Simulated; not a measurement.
# Pd(111) / 1 layer Ag(111) / Pd(111): conductance against the set of pseudopotentials, part 2 of 2

A convergence study of Pd(111) / 1 layer Ag(111) / Pd(111) over the set of pseudopotentials.

unnamed code; plane-wave DFT, PBE, JTH PAW files; ballistic transport by layer matching (Landauer), zero bias (the session's first sound run).

So far, transmission per spin nearest the Fermi level: step 2 (rung 1, PBE JTH) 0.504; step 3 (PBE norm-conserving, cutoff 1115.67 eV) 0.517. Also lead conductance per cell (G₀): step 2 1.31; step 3 1.31.

## (4) Rung 3, cutoff 1115.67 eV

This rung of a ladder sets the set of pseudopotentials to nc-standard, with a cutoff of 1115.67 eV.

This step: plane-wave DFT, PBE, norm-conserving files (standard); ballistic transport by layer matching (Landauer), zero bias.

Contents of input.yaml:

```yaml
crystal:
  lattice:
    - [2.7505039575, 0.0, 0.0]
    - [-1.3752519787, 2.3820063004, 0.0]
    - [0.0, 0.0, 20.5696333208]
  atoms:
    - { symbol: Pd, position: [0.0, 0.0, 0.0545896235] }
    - { symbol: Pd, position: [0.3333333333, 0.6666666667, 0.1637688705] }
    - { symbol: Pd, position: [0.6666666667, 0.3333333333, 0.2729481175] }
    - { symbol: Pd, position: [0.0, 0.0, 0.3821273645] }
    - { symbol: Ag, position: [0.3333333333, 0.6666666667, 0.5] }
    - { symbol: Pd, position: [0.6666666667, 0.3333333333, 0.6178726355] }
    - { symbol: Pd, position: [0.0, 0.0, 0.7270518825] }
    - { symbol: Pd, position: [0.3333333333, 0.6666666667, 0.8362311295] }
    - { symbol: Pd, position: [0.6666666667, 0.3333333333, 0.9454103765] }
kpoints:
  mp_grid: { grid: [13, 13, 2] }
hamiltonian:
  xc: pbe
  pseudopotentials: { kind: nc, accuracy: standard }
scf:
  occupations: { method: fermi_dirac, width: 0.1 }
output:
  transmission:
    leads: [[0, 1]]
    kmesh: [20, 20]
    e_range: [-0.27, 0.27]
    de: 0.036
```

Started as:

```console
$ dft run input.yaml --threads 4 --pin off --max-ram 8192MiB --backend cpu --events-out ev --progress --plain --runs-dir out
```

Numbers of over 12 decimals in the logs are rounded to 6 here.

The log of the run:

```text
[...]
Crystal: 9 atoms, lattice volume = 134.766 Å³
Basis set: ecut = 1115.666836 eV, 11447 PW (Γ)
Bands: 98, of which v1, the nominal top of the filled ones, is band 82 counted from 1 (81 counted from 0)
Symmetry: 12 space group operations
[...]
k-points: 42 of 338
[...]
--- Transmission ---
  basis      : 151 plane waves across, 51 finite elements along
  points     : 44, standing for a mesh of 20 x 20
[...]
filled         : 48.3 meV over the level at which it is neutral
    channels       : 1.292500e0 a spin
[...]
slowest decay  : 0.1770 /Å at (0.3500, 0.3000)
  junction   : crystal 0 to crystal 0, -0.00 to 18.32 Å
    transmission   : 5.073478e-1 a spin
[...]
resistance     : 1.0136e-3 Ω µm² beyond half of each lead's own
[key lines of the parts left out:]
SCF converged after 18 iterations
Free energy (F): -33713.201380 eV
Fermi energy:    19.533071 eV
```

Elapsed: 3.6 min, on 4 threads of Intel Xeon Platinum 8259CL at 2.50GHz (Skylake/Cascade Lake), shared host; peak memory 1.9 GiB; 13 min of CPU time.

Numbers from this step:

```yaml
free_energy: -33713.2014 eV
energy_at_zero_smearing: -33712.9633 eV
fermi_energy: 19.53 eV
lead_conductance_per_cell: 1.313 G₀
conductance_of_the_junction: 6.03e14 S/m²
junction_conductance_per_cell: 0.5101 G₀
estimated_errors_of_the_junction_s_conductance: 0.4, 0, 9.2, 4.2, 7.3 % (energy step, band edges, k-mesh, leads' steps, distance from neutral)
area_resistance_that_the_stack_adds_contact_term_taken_off_spin_by_spin: 1.014 fΩ m²
```

Per spin. Table of transmission, zone mean by energy, zero at the Fermi level:

| energy (eV) | transmission, zone mean |
| --- | --- |
| -0.270 | 0.812 |
| -0.234 | 0.774 |
| -0.198 | 0.752 |
| -0.162 | 0.685 |
| -0.126 | 0.638 |
| -0.090 | 0.584 |
| -0.054 | 0.543 |
| -0.018 | 0.517 |
| 0.018 | 0.507 |
| 0.054 | 0.478 |
| 0.090 | 0.462 |
| 0.126 | 0.458 |
| 0.162 | 0.453 |
| 0.198 | 0.449 |
| 0.234 | 0.447 |
| 0.270 | 0.452 |

The conductance of the junction is 6.0e14 S/m², 0.088 % under the 6.0e14 S/m² of the last finished run, within the error estimates, leads' steps apart, of 9.2 and 9.2 %.

## (5) Rung 4, cutoff 600 eV

This rung of a ladder sets the set of pseudopotentials to dft, with a cutoff of 600 eV.

This step: plane-wave DFT, PBE, PAW files; ballistic transport by layer matching (Landauer), zero bias.

input.yaml: that of step 4 with these lines changed.

```diff
@@ -19,3 +19,3 @@
   xc: pbe
-  pseudopotentials: { kind: nc, accuracy: standard }
+  pseudopotentials: { kind: paw, source: dft }
 scf:
```

The log of the run:

```text
[...]
Crystal: 9 atoms, lattice volume = 134.766 Å³
Basis set: ecut = 600 eV, 4607 PW (Γ)
Bands: 98, of which v1, the nominal top of the filled ones, is band 82 counted from 1 (81 counted from 0)
Symmetry: 12 space group operations
[...]
k-points: 42 of 338
[...]
--- Transmission ---
  basis      : 85 plane waves across, 44 finite elements along
  points     : 44, standing for a mesh of 20 x 20
[...]
filled         : 48.4 meV over the level at which it is neutral
    channels       : 1.292500e0 a spin
[...]
slowest decay  : 0.1770 /Å at (0.3500, 0.3000)
  junction   : crystal 0 to crystal 0, -0.00 to 18.32 Å
    transmission   : 5.071812e-1 a spin
[...]
resistance     : 1.0138e-3 Ω µm² beyond half of each lead's own
[key lines of the parts left out:]
SCF converged after 12 iterations
Free energy (F): -63399.483070 eV
Fermi energy:    19.147286 eV
```

It took 82 s on 4 threads; peak memory 1.2 GiB; 4 min of CPU time.

Numbers from this step:

```
free energy                                    : -63399.4831 eV
energy at zero smearing                        : -63399.2454 eV
Fermi energy                                   : 19.15 eV
estimated errors of the lead's conductance     : 0, 5, 16.1 % (band edges, k-mesh, distance from neutral)
estimated errors of the junction's conductance : 0.5, 0, 9.2, 4.4, 7.2 % (energy step, band edges, k-mesh, leads' steps, distance from neutral)
```

The conductance of the junction is 6.0e14 S/m², 0.0099 % over the 6.0e14 S/m² of the last finished run, within the error estimates, leads' steps apart, of 9.2 and 9.2 %.

## (6) The ladder

Times are for 4 threads of Intel Xeon Platinum 8259CL at 2.50GHz (Skylake/Cascade Lake), shared host. The runs compared:

| no. | rung | conductance of the junction (S/m²) | area resistance that the stack adds (contact term taken off, spin by spin) (fΩ m²) | time | memory (GiB) |
| --- | --- | --- | --- | --- | --- |
| 1 | jth | 5.99e14 | 1.023 | 6 min | 2.7 |
| 2 | nc-default | 6.04e14 | 1.013 | 3.7 min | 2.0 |
| 3 | nc-standard | 6.03e14 | 1.014 | 3.6 min | 1.9 |
| 4 | dft | 6.03e14 | 1.014 | 82 s | 1.2 |

The runs together. The transmission, zone mean by energy, zero at the Fermi level:

| energy (eV) | jth | nc-default = nc-standard | dft |
| --- | --- | --- | --- |
| -0.270 | 0.810 | 0.812 | 0.811 |
| -0.234 | 0.769 | 0.774 | 0.773 |
| -0.198 | 0.748 | 0.752 | 0.750 |
| -0.162 | 0.682 | 0.686 | 0.684 |
| -0.126 | 0.636 | 0.638 | 0.637 |
| -0.090 | 0.582 | 0.585 | 0.584 |
| -0.054 | 0.539 | 0.543 | 0.542 |
| -0.018 | 0.504 | 0.517 | 0.517 |
| 0.018 | 0.505 | 0.508 | 0.507 |
| 0.054 | 0.478 | 0.478 | 0.478 |
| 0.090 | 0.462 | 0.462 | 0.462 |
| 0.126 | 0.457 | 0.458 | 0.458 |
| 0.162 | 0.452 | 0.453 | 0.453 |
| 0.198 | 0.448 | 0.449 | 0.449 |
| 0.234 | 0.447 | 0.447 | 0.447 |
| 0.270 | 0.449 | 0.452 | 0.452 |

## (7) Outcome

```yaml
conductance_set_of_pseudopotentials_jth: 0.5990×10¹⁵ S/m²
conductance_set_of_pseudopotentials_nc_default: 0.6038×10¹⁵ S/m²
conductance_set_of_pseudopotentials_nc_standard: 0.6032×10¹⁵ S/m²
conductance_set_of_pseudopotentials_dft: 0.6033×10¹⁵ S/m²
```

Over the ladder the conductance spans 0.80 %. The choices span 0.80 % in the conductance and a factor of 4.4 in time; none of them is the reference. The program's error estimate for the conductance, leads' steps apart, is near 9.2 %. Ag(111) is compressed by 4.8 % in plane to fit Pd(111).

[Logs are printed without paths, hosts, clocks, repeated set-up lines and the standing remarks that a program may print on its own settings, such as how far it seeks lower states.]

[Hosts, paths, dates, database ids (printed as entryN), source tags and the programs' standing remarks are cut or masked in the printed files.]
